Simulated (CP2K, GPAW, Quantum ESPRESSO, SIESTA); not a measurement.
**Running C(110) slab, H on the bottom face (210 atoms) with SIESTA**

Wanted: SIESTA inputs and outputs for C(110) slab, H on the bottom face (210 atoms), checked against a plane-wave reference.

Calculated with SIESTA 5.4.2; the method is named at each step.

## 1. The starting structure

The cell holds 210 atoms: 180 C and 30 H. Cell: a = 12.611 Å, b = 10.701 Å, c = 19.196 Å, α = 90.0°, β = 90.0°, γ = 90.0°. It derives from C (diamond-structure). Diamond-structure C (a = 3.567 Å), (110) slab of 6 atomic planes, 5 x 3 surface cells, H on the broken bonds of the bottom face, 12 Å of vacuum; displaced by a Gaussian of 0.02 Å. Then every atom was moved at random, 0.03 Å r.m.s. a Cartesian component (hydrogen 0.6 of that). Regions: slab, 180 atoms (180 C); hydrogen, 30 atoms (30 H). Vacuum lies along c.

The yardstick, on the same geometry:

| Item | Value |
| --- | --- |
| method | Kohn-Sham DFT, PBE, SSSP efficiency 1.3.0 pseudopotentials, plane waves (Quantum ESPRESSO 7.5); sssp-pbe-1.3.0-efficiency, cutoffs 60/480 Ry, Γ point |
| r.m.s. force component | 1.725 eV/Å |
| longest force | 6.143 eV/Å |
| gap (highest filled to lowest empty level) | 0.5489 eV |
| time | 55 min on 1 thread of Arm Neoverse V2, shared host |
| CPU time | 55 min |

## 2. PBE, DZP, shift 0.01 Ry, mesh 300 Ry

Method: Kohn-Sham DFT, PBE, PseudoDojo 0.4.1 norm-conserving pseudopotentials (converted to PSML), numerical atomic orbitals (DZP), diagonalisation.

The .psml files are PseudoDojo norm-conserving potentials that we converted to this format, checked against plane waves on the same files for H, C, O, Si, Ge and Ca alone.

input.fdf

```
SystemLabel cell
NumberOfAtoms 210
NumberOfSpecies 2
%block ChemicalSpeciesLabel
  1 6 C
  2 1 H
%endblock ChemicalSpeciesLabel
LatticeConstant 1.0 Ang
%block LatticeVectors
  12.61125 0.00000 0.00000
  0.00000 10.70100 0.00000
  0.00000 0.00000 19.19561
%endblock LatticeVectors
PAO.BasisSize DZP
PAO.EnergyShift 0.01 Ry
XC.Functional GGA
XC.Authors PBE
MeshCutoff 300 Ry
%block kgrid_Monkhorst_Pack
  1 0 0 0.0
  0 1 0 0.0
  0 0 1 0.0
%endblock kgrid_Monkhorst_Pack
SolutionMethod diagon
OccupationFunction FD
ElectronicTemperature 580 K
SCF.Mixer.Method Pulay
SCF.Mixer.Weight 0.05
SCF.Mixer.History 8
SCF.Mix Hamiltonian
MaxSCFIterations 300
SCF.DM.Tolerance 1e-04
SCF.H.Tolerance 1.0e-3 eV
WriteForces T
Write.HirshfeldPop T
Write.VoronoiPop T
Write.DM F
Write.H F
XML.Write F
AtomicCoordinatesFormat Fractional
%block AtomicCoordinatesAndAtomicSpecies
  0.90047 0.16544 0.35868 1
  0.99961 0.08516 0.35876 1
  0.00217 0.99974 0.42430 1
  0.89902 0.25417 0.42472 1
  0.89928 0.17002 0.49166 1
  0.99369 0.08827 0.49033 1
  0.00394 0.00123 0.55519 1
  0.90247 0.24464 0.55528 1
  0.89558 0.16541 0.61937 1
  0.00121 0.08666 0.62431 1
  0.00574 0.00293 0.68536 1
  0.89468 0.24798 0.68543 1
  0.09936 0.16766 0.35800 1
  0.20103 0.07858 0.36034 1
  0.20248 0.99720 0.42715 1
  0.10207 0.25270 0.42851 1
  0.09745 0.16414 0.49106 1
  0.19768 0.08606 0.49055 1
  0.19667 0.00782 0.55318 1
  0.09727 0.24868 0.55427 1
  0.10129 0.16943 0.62137 1
  0.19850 0.08534 0.62525 1
  0.19768 0.00643 0.68643 1
  0.10308 0.24970 0.68697 1
  0.90051 0.50141 0.36069 1
  0.00003 0.41578 0.35861 1
  0.00192 0.33337 0.42492 1
  0.89741 0.58654 0.42695 1
  0.90325 0.50439 0.48958 1
  0.99581 0.41874 0.49570 1
  0.00160 0.33804 0.55676 1
  0.90469 0.58631 0.55330 1
  0.90194 0.50007 0.62092 1
  0.00256 0.41747 0.62275 1
  0.99964 0.33001 0.68871 1
  0.89731 0.58934 0.68949 1
  0.30085 0.16823 0.35743 1
  0.39942 0.08355 0.35725 1
  0.40111 0.00214 0.42500 1
  0.30104 0.24968 0.42308 1
  0.29907 0.16621 0.49025 1
  0.40183 0.08125 0.48993 1
  0.40112 0.00264 0.55689 1
  0.30068 0.25618 0.55580 1
  0.29878 0.16794 0.62204 1
  0.40038 0.07886 0.62300 1
  0.39564 0.99732 0.68721 1
  0.29893 0.24703 0.68906 1
  0.10075 0.50062 0.35805 1
  0.20254 0.42036 0.35776 1
  0.19735 0.33323 0.42389 1
  0.10360 0.58265 0.42535 1
  0.10142 0.50189 0.49095 1
  0.19827 0.41805 0.49041 1
  0.20224 0.33522 0.55551 1
  0.09921 0.58201 0.55593 1
[... 150 atom lines left out ...]
  0.50138 0.89203 0.31260 2
  0.60281 0.69371 0.31372 2
  0.70084 0.89406 0.31327 2
  0.79850 0.69394 0.31268 2
%endblock AtomicCoordinatesAndAtomicSpecies
```

The run is started by

```sh
$ OMP_NUM_THREADS=1 mpirun -np 4 siesta < input.fdf > output.txt
```

Log:

```text
Version         : 5.4.2
reinit: System Name:
reinit: System Label: cell
initatom: Reading input for the pseudopotentials and atomic orbitals ----------
Species number:   1 Atomic number:    6 Label: C
Species number:   2 Atomic number:    1 Label: H
Ground state valence configuration (from tables):   2s02  2p02  3d00  4f00
Ground state valence configuration (from tables):   1s01  2p00  3d00  4f00
---- Processing specs for species: C
GGA--PBE XC_GGA_X_PBE--XC_GGA_C_PBE pb
---- Processing specs for species: H
GGA--PBE XC_GGA_X_PBE--XC_GGA_C_PBE pb
C pseudopotential only contains V_ls up to l=1 -- lmxkb reset.
H pseudopotential only contains V_ls up to l=1 -- lmxkb reset.
Using PAO.SplitTailNorm
%block ChemicalSpeciesLabel
    1    6 C                       # Species index, atomic number, species label
    2    1 H                       # Species index, atomic number, species label
%endblock ChemicalSpeciesLabel
%block PAO.Basis                 # Define Basis set
C                     2                    # Species label, number of l-shells
 n=2   0   2                         # n, l, Nzeta
   4.484      3.048
   1.000      1.000
 n=2   1   2 P   1                   # n, l, Nzeta, Polarization, NzetaPol
   5.436      3.692
   1.000      1.000
H                     1                    # Species label, number of l-shells
 n=1   0   2 P   1                   # n, l, Nzeta, Polarization, NzetaPol
   5.233      3.529
   1.000      1.000
%endblock PAO.Basis
coor:   Atomic-coordinates input format  =     Fractional
siesta: System type = slab
initatomlists: Number of atoms, orbitals, and projectors:    210  2490  1590
siesta: ******************** Simulation parameters ****************************
Total number of electrons:   750.000000
Total ionic charge:   750.000000
 Kpoints in:            1 . Kpoints trimmed:            1
siesta: k-grid: Number of k-points = 1
siesta: k-points from Monkhorst-Pack grid
siesta: k-cutoff (effective) =     5.351 Ang
siesta: k-point supercell and displacements
siesta: k-grid:     1     0     0      0.000
siesta: k-grid:     0     1     0      0.000
siesta: k-grid:     0     0     1      0.000
                     ====================================
                        Single-point calculation
                     ====================================
outcell: Unit cell vectors (Ang):
       12.611250    0.000000    0.000000
        0.000000   10.701000    0.000000
        0.000000    0.000000   19.195610
outcell: Cell vector modules (Ang)   :   12.611250   10.701000   19.195610
outcell: Cell angles (23,13,12) (deg):     90.0000     90.0000     90.0000
outcell: Cell volume (Ang**3)        :   2590.5049
Gamma-point calculation with multiply-connected orbital pairs
Gamma-point calculation with multiply-connected orbital pairs
Folding of H and S implicitly performed
Folding of H and S implicitly performed
new_DM -- step:     1
Initializing Density Matrix...
Attempting to read DM from file... Failed...
DM filled with atomic data:
InitMesh: MESH = 144 x 120 x 200 = 3456000
InitMesh: Mesh cutoff (required, used) =   300.000   300.025 Ry
stepf: Fermi-Dirac step function
        iscf     Eharris(eV)        E_KS(eV)     FreeEng(eV)     dDmax    Ef(eV) dHmax(eV)
   scf:    1   -29498.405047   -29849.615399   -29849.632034  1.869037 -5.555531  4.872563
   scf:    2   -29854.070605   -29851.943013   -29851.958726  0.026765 -5.432947  3.916328
   scf:    3   -29860.027253   -29856.509567   -29856.524167  0.054661 -5.045649  2.454318
   scf:    4   -29861.711774   -29859.836004   -29859.850266  0.060679 -4.417119  1.209363
   scf:    5   -29860.752270   -29860.387275   -29860.403790  0.025265 -4.303976  0.587766
   scf:    6   -29860.630907   -29860.519791   -29860.537125  0.006303 -4.284254  0.376885
[...]
scf:   19   -29860.778903   -29860.778899   -29860.796603  0.000074 -4.197942  0.001745
   scf:   20   -29860.778894   -29860.778897   -29860.796609  0.000101 -4.197876  0.000748
   scf:   21   -29860.778895   -29860.778896   -29860.796610  0.000028 -4.197939  0.000616
SCF Convergence by DM+H criterion
max |DM_out - DM_in|         :     0.0000276866
max |H_out - H_in|      (eV) :     0.0006158286
SCF cycle converged after 21 iterations
Using DM_out to compute the final energy and forces
siesta: E_KS(eV) =           -29860.7789
siesta: E_KS - E_eggbox =    -29860.7789
siesta: Atomic forces (eV/Ang):
     1   -0.648912   -1.032655    2.139000
     2    0.559014    1.087338    1.178111
     3   -2.012811    0.937895   -0.057625
     4    0.971678   -1.548740   -0.624541
     5   -0.550394   -1.181952   -1.800645
     6    4.124148   -2.369356   -0.373607
[...]
208   -0.183429    0.028949   -0.638660
   209   -0.048949    0.187793   -0.867532
   210    0.121542   -0.623059   -1.117147
----------------------------------------
   Tot   -0.011976   -0.005046    0.014144
----------------------------------------
   Max    6.113646
   Res    1.793518    sqrt( Sum f_i^2 / 3N )
----------------------------------------
   Max    6.113646    constrained
Stress tensor Voigt[x,y,z,yz,xz,xy] (kbar):      -22.24      -45.90      -19.05        2.11       -2.43       -3.31
(Free)E + p*V (eV/cell)   -29813.8068
Target enthalpy (eV/cell)   -29860.7966
siesta: Program's energy decomposition (eV):
siesta: Ebs     =     -9983.887654
siesta: Eions   =     51717.511849
siesta: Ena     =     13756.828234
siesta: Ekin    =     20727.113733
siesta: Enl     =     -1162.575058
siesta: DEna    =      -696.852849
siesta: DUscf   =        59.149190
siesta: Ex      =     -9848.513942
siesta: Ec      =      -978.416354
siesta: Exc     =    -10826.930296
siesta: Eharris =    -29860.778895
siesta: Etot    =    -29860.778896
siesta: FreeEng =    -29860.796610
siesta: Final energy (eV):
siesta:  Band Struct. =   -9983.887654
siesta:       Kinetic =   20727.113733
siesta:       Hartree =  207750.290171
siesta:         Exch. =   -9848.513942
siesta:         Corr. =    -978.416354
siesta:   Exch.-corr. =  -10826.930296
siesta:  Ion-electron = -434279.682491
siesta:       Ion-ion =  186768.429988
siesta:         Total =  -29860.778896
siesta:         Fermi =      -4.197939
siesta: Stress tensor (static) (eV/Ang**3):
siesta:    -0.013879   -0.002065   -0.001514
siesta:    -0.002065   -0.028650    0.001318
siesta:    -0.001514    0.001318   -0.011889
siesta: Cell volume =       2590.504892 Ang**3
siesta: Pressure (static):
siesta:                Solid            Molecule  Units
siesta:           0.00019756         -0.00020070  Ry/Bohr**3
siesta:           0.01813925         -0.01842754  eV/Ang**3
siesta:          29.06228855        -29.52416610  kBar
    Orbital volume contribution        =          76.028860 eV
    (Free)E + p_basis*V_orbitals       =      -29784.767750 eV
    (Free)Eharris+ p_basis*V_orbitals  =      -29784.767749 eV
siesta: Electric dipole (a.u.)  =   -0.000000   -0.000000   -7.654223
siesta: Electric dipole (Debye) =   -0.000000   -0.000000  -19.455095
Hirshfeld Atomic Populations:
Atom #   charge [q] valence [e]  Species
     1    -0.021198    4.021198  C
     2    -0.023120    4.023120  C
     3     0.014924    3.985076  C
     4     0.011999    3.988001  C
     5    -0.000565    4.000565  C
     6     0.006863    3.993137  C
[...]
181     0.013440    0.986560  H
   182     0.012812    0.987188  H
   183     0.016302    0.983698  H
   184     0.012282    0.987718  H
   185     0.012783    0.987217  H
   186     0.016495    0.983505  H
[...]
--------------------
 Total    -0.000062
Voronoi Atomic Populations:
Atom #   charge [q] valence [e]  Species
[...]
178     0.015548    3.984452  C
   179    -0.020246    4.020246  C
   180    -0.044237    4.044237  C
[...]
208     0.009395    0.990605  H
   209     0.009031    0.990969  H
   210     0.012425    0.987575  H
--------------------
 Total    -0.000063
```

Banners, paths, timers and routine set-up lines are dropped from the logs unmarked, and long logs keep their key lines alone; longer cuts are marked.

Compared with the plane-wave run:

```yaml
r_m_s_force_component: 1.794 eV/Å
r_m_s_difference_of_force_components: 200 meV/Å
longest_difference_of_force_vectors: 761.3 meV/Å
force_difference_over_r_m_s_force: 11.6 %
slope_of_forces_against_the_reference_s: 1.034
correlation_of_force_components: 0.9943
spacing_of_highest_filled_and_lowest_empty_level: 0.5206 eV
gap_difference: -0.0283 eV
```

Length of the force difference by element (eV/Å):

```csv
element,atoms,mean,most
C,180,0.26,0.65
H,30,0.57,0.76
```

Levels nearest the highest filled one (eV from it): -0.46, -0.36, -0.35, -0.30, -0.25, -0.20, -0.17, -0.11, -0.09, -0.05, -0.02, 0.00, 0.52, 0.54, 0.55, 0.60, 0.73, 0.74, 0.82, 0.86, 0.97, 1.02, 1.04, 1.05.

A closer look about C23, which bears the longest force among the free atoms: 11 atoms, nearest first, numbered in the order of the input, with positions taken from that point.

```csv
atom,x,y,z,distance (Å),bonds,Hirshfeld charge (e),Fx,Fy,Fz (eV/Å)
C23,0.00,0.00,0.00,0.00,3,-0.02,0.83,-6.11,0.69
C22,0.01,0.84,-1.17,1.45,4,0.00,0.35,2.14,-2.88
C108,-1.23,-0.94,0.02,1.55,3,-0.03,0.33,3.47,-1.20
C144,1.31,-0.98,0.05,1.64,3,-0.04,-1.56,4.31,-0.89
C11,-2.42,-0.04,-0.02,2.42,3,-0.01,-2.88,-4.43,0.15
C21,-1.22,1.74,-1.25,2.47,4,0.01,-1.01,-0.95,1.38
C45,1.27,1.73,-1.24,2.48,4,0.02,0.28,-1.29,1.11
C47,2.50,-0.10,0.01,2.50,3,-0.02,2.20,-3.90,-0.52
C141,1.28,-1.83,-1.23,2.55,4,0.01,0.59,-1.63,0.24
C19,-0.01,0.01,-2.56,2.56,4,0.00,1.54,-3.61,3.92
C105,-1.27,-1.84,-1.27,2.57,4,0.02,2.68,-1.81,2.63
```

Forces lie 12 % from the reference's.

## 3. PBE, SZP, shift 0.01 Ry, mesh 300 Ry

Method: Kohn-Sham DFT, PBE, PseudoDojo 0.4.1 norm-conserving pseudopotentials (converted to PSML), numerical atomic orbitals (SZP), diagonalisation.

Changes to input.fdf since step 2:

```diff
@@ -13,3 +13,3 @@
 %endblock LatticeVectors
-PAO.BasisSize DZP
+PAO.BasisSize SZP
 PAO.EnergyShift 0.01 Ry
```

Log:

```text
Version         : 5.4.2
reinit: System Name:
reinit: System Label: cell
initatom: Reading input for the pseudopotentials and atomic orbitals ----------
Species number:   1 Atomic number:    6 Label: C
Species number:   2 Atomic number:    1 Label: H
Ground state valence configuration (from tables):   2s02  2p02  3d00  4f00
Ground state valence configuration (from tables):   1s01  2p00  3d00  4f00
---- Processing specs for species: C
GGA--PBE XC_GGA_X_PBE--XC_GGA_C_PBE pb
---- Processing specs for species: H
GGA--PBE XC_GGA_X_PBE--XC_GGA_C_PBE pb
C pseudopotential only contains V_ls up to l=1 -- lmxkb reset.
H pseudopotential only contains V_ls up to l=1 -- lmxkb reset.
Using PAO.SplitTailNorm
%block ChemicalSpeciesLabel
[... lines left out ...]
Total number of electrons:   750.000000
[... lines left out ...]
stepf: Fermi-Dirac step function
        iscf     Eharris(eV)        E_KS(eV)     FreeEng(eV)     dDmax    Ef(eV) dHmax(eV)
[... lines left out ...]
SCF Convergence by DM+H criterion
[... lines left out ...]
SCF cycle converged after 18 iterations
[... lines left out ...]
   Max    5.696769
[... lines left out ...]
   Max    5.696769    constrained
Stress tensor Voigt[x,y,z,yz,xz,xy] (kbar):      -54.89      -82.40      -69.10        3.64       -2.14       -5.41
[... lines left out ...]
siesta: Exc     =    -10678.705881
siesta: Eharris =    -29742.168689
siesta: Etot    =    -29742.168688
siesta: FreeEng =    -29742.197116
siesta: Final energy (eV):
siesta:  Band Struct. =  -10319.106375
siesta:       Kinetic =   19819.458472
siesta:       Hartree =  207263.874762
siesta:         Exch. =   -9686.316846
siesta:         Corr. =    -992.389035
siesta:   Exch.-corr. =  -10678.705881
siesta:  Ion-electron = -432915.226028
siesta:       Ion-ion =  186768.429988
siesta:         Total =  -29742.168688
siesta:         Fermi =      -4.752172
siesta: Stress tensor (static) (eV/Ang**3):
siesta:    -0.034257   -0.003376   -0.001334
siesta:    -0.003376   -0.051430    0.002274
siesta:    -0.001334    0.002274   -0.043126
siesta: Cell volume =       2590.504892 Ang**3
siesta: Pressure (static):
siesta:                Solid            Molecule  Units
siesta:           0.00046765         -0.00010393  Ry/Bohr**3
siesta:           0.04293774         -0.00954217  eV/Ang**3
siesta:          68.79384837        -15.28824661  kBar
    Orbital volume contribution        =          64.039104 eV
    (Free)E + p_basis*V_orbitals       =      -29678.158012 eV
    (Free)Eharris+ p_basis*V_orbitals  =      -29678.158013 eV
siesta: Electric dipole (a.u.)  =   -0.000000   -0.000000   -6.822354
siesta: Electric dipole (Debye) =   -0.000000   -0.000000  -17.340693
Hirshfeld Atomic Populations:
Atom #   charge [q] valence [e]  Species
     1    -0.027715    4.027715  C
     2    -0.029101    4.029101  C
     3     0.013564    3.986436  C
[...]
181     0.020954    0.979046  H
   182     0.020423    0.979577  H
   183     0.023961    0.976039  H
[...]
--------------------
 Total    -0.000004
Voronoi Atomic Populations:
Atom #   charge [q] valence [e]  Species
[...]
179    -0.023296    4.023296  C
   180    -0.047351    4.047351  C
[...]
209    -0.010490    1.010490  H
   210    -0.007564    1.007564  H
--------------------
 Total    -0.000006
```

Against the reference:

* r.m.s. force component: 1.92 eV/Å
* r.m.s. difference of force components: 631.4 meV/Å
* longest difference of force vectors: 2399 meV/Å
* force difference over r.m.s. force: 36.6 %
* slope of forces against the reference's: 1.052
* correlation of force components: 0.9455
* gap (highest filled to lowest empty level): 0.4528 eV
* gap difference: -0.0961 eV

This is a coarse setting, run to see what it loses.

Against the first run (12 %), the force difference from the reference is 37 %, with 1740 basis functions against 2490: the smaller basis costs accuracy.

The difference per atom is largest on H (2.0 eV/Å on average, against 0.74 on C).

[end of part 1 of 2]

[Also dropped from logs without a mark: logging warnings of Python, and SIESTA's first energy breakdown and zero terms.]

[Logs are printed without paths, hosts, clocks, repeated set-up lines and the standing remarks that a program may print on its own settings, such as how far it seeks lower states.]

[Hosts, paths, dates, database ids (printed as entryN), source tags and the programs' standing remarks are cut or masked in the printed files.]
